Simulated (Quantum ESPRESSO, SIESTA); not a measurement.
# Deformation of the band gap of tetragonal ZrO2 under biaxial strain, QE, PBEsol

Calculated with Quantum ESPRESSO 7.5: PBEsol; plane waves, GBRV 1.5 ultrasoft, 50/300 Ry; k-mesh 6×6×4. The first two cell vectors are strained alike from typed lattice constants; the third vector's length and the atoms are relaxed. The gap is that between the highest filled and lowest empty Kohn-Sham level on the mesh. The typed cell isn't stress-free: at zero strain the reference's in-plane stress is -5.6 GPa, compression positive.

| in-plane strain (%) | gap on the mesh (eV) |
| --- | --- |
| -4 | 4.207 |
| -3 | 4.171 |
| -2 | 4.124 |
| -1 | ? |
| 0 | 3.806 |
| +1 | 3.588 |
| +2 | 3.398 |
| +3 | 3.205 |
| +4 | 3.017 |

**Question.** Fit a second-order form in the logarithmic strain to the rows given and interpolate to the withheld row.

**Working.**

With u = ln[(1 + ε)/(1 + ε0)], counted from the row at ε0 = +0 % where y0 = 3.806, a second-order form y = y0 + a u + b u² makes v = (y − y0)/u a line in u.

```
         u         v
-0.0408220  -9.82314
-0.0304592  -11.9832
-0.0202027  -15.7405
0.00995033  -21.9088
 0.0198026  -20.6033
 0.0295588  -20.3324
 0.0392207  -20.1169
```

With n = 7: mean u = 0.00100694, mean v = -17.2155, Σ(u − ū)² = 0.0058984, Σ(u − ū)(v − v̄) = -0.81066. Slope b = -0.81066 / 0.0058984 = -137.44; intercept a = v̄ − b ū = -17.077.

At the withheld row u = -0.01005, v = a + b u = -15.70, and y = y0 + u v.

Prediction at -1: 3.964 eV. The run gave 4.03 eV, so the fit is low by 0.066 eV (1.6 % of the value).

The first-order term, -17.08 eV per unit of ln(1 + ε), is the slope of the fitted parabola at ε0; it is a deformation potential only where one valley holds the gap over the whole range, and a kink or a flat stretch in the table makes it differ from the local slope. The second-order term makes up 8.8 % of v at the withheld row. Among the rows given, the largest miss of the fit is at +4, by 0.092 eV (7.7 % of the range of the table).

Limits: The nuclei are static. The DFT runs use Fermi–Dirac occupations of width 0.01 eV, and energies are free energies. Tetragonal ZrO2 is a high-temperature form. The mesh holds the band edges only if they lie on it, and semilocal functionals put gaps under measured ones. The rows don't follow a smooth parabola (r.m.s. departure 3.4 % of their range), so v is no line in u and the first-order term is poorly fixed; a kink, the k-mesh or scatter of the relaxations can each do this.

Wall times in the study that this comes from, which may hold more runs than are used here (Quantum ESPRESSO's pw.x, PBEsol, ZrO2, 6 atoms, k-mesh 6×6×4), all on 2 MPI ranks of Arm Neoverse N1, shared host:

| run | runs | wall time |
| --- | --- | --- |
| cell relaxation | 9 | 2.8 to 7.2 min each |
| SCF | 9 | 43 to 53 s each |

[Logs are printed without paths, hosts, clocks, repeated set-up lines and the standing remarks that a program may print on its own settings, such as how far it seeks lower states.]

[Hosts, paths, dates, database ids (printed as entryN), source tags and the programs' standing remarks are cut or masked in the printed files.]
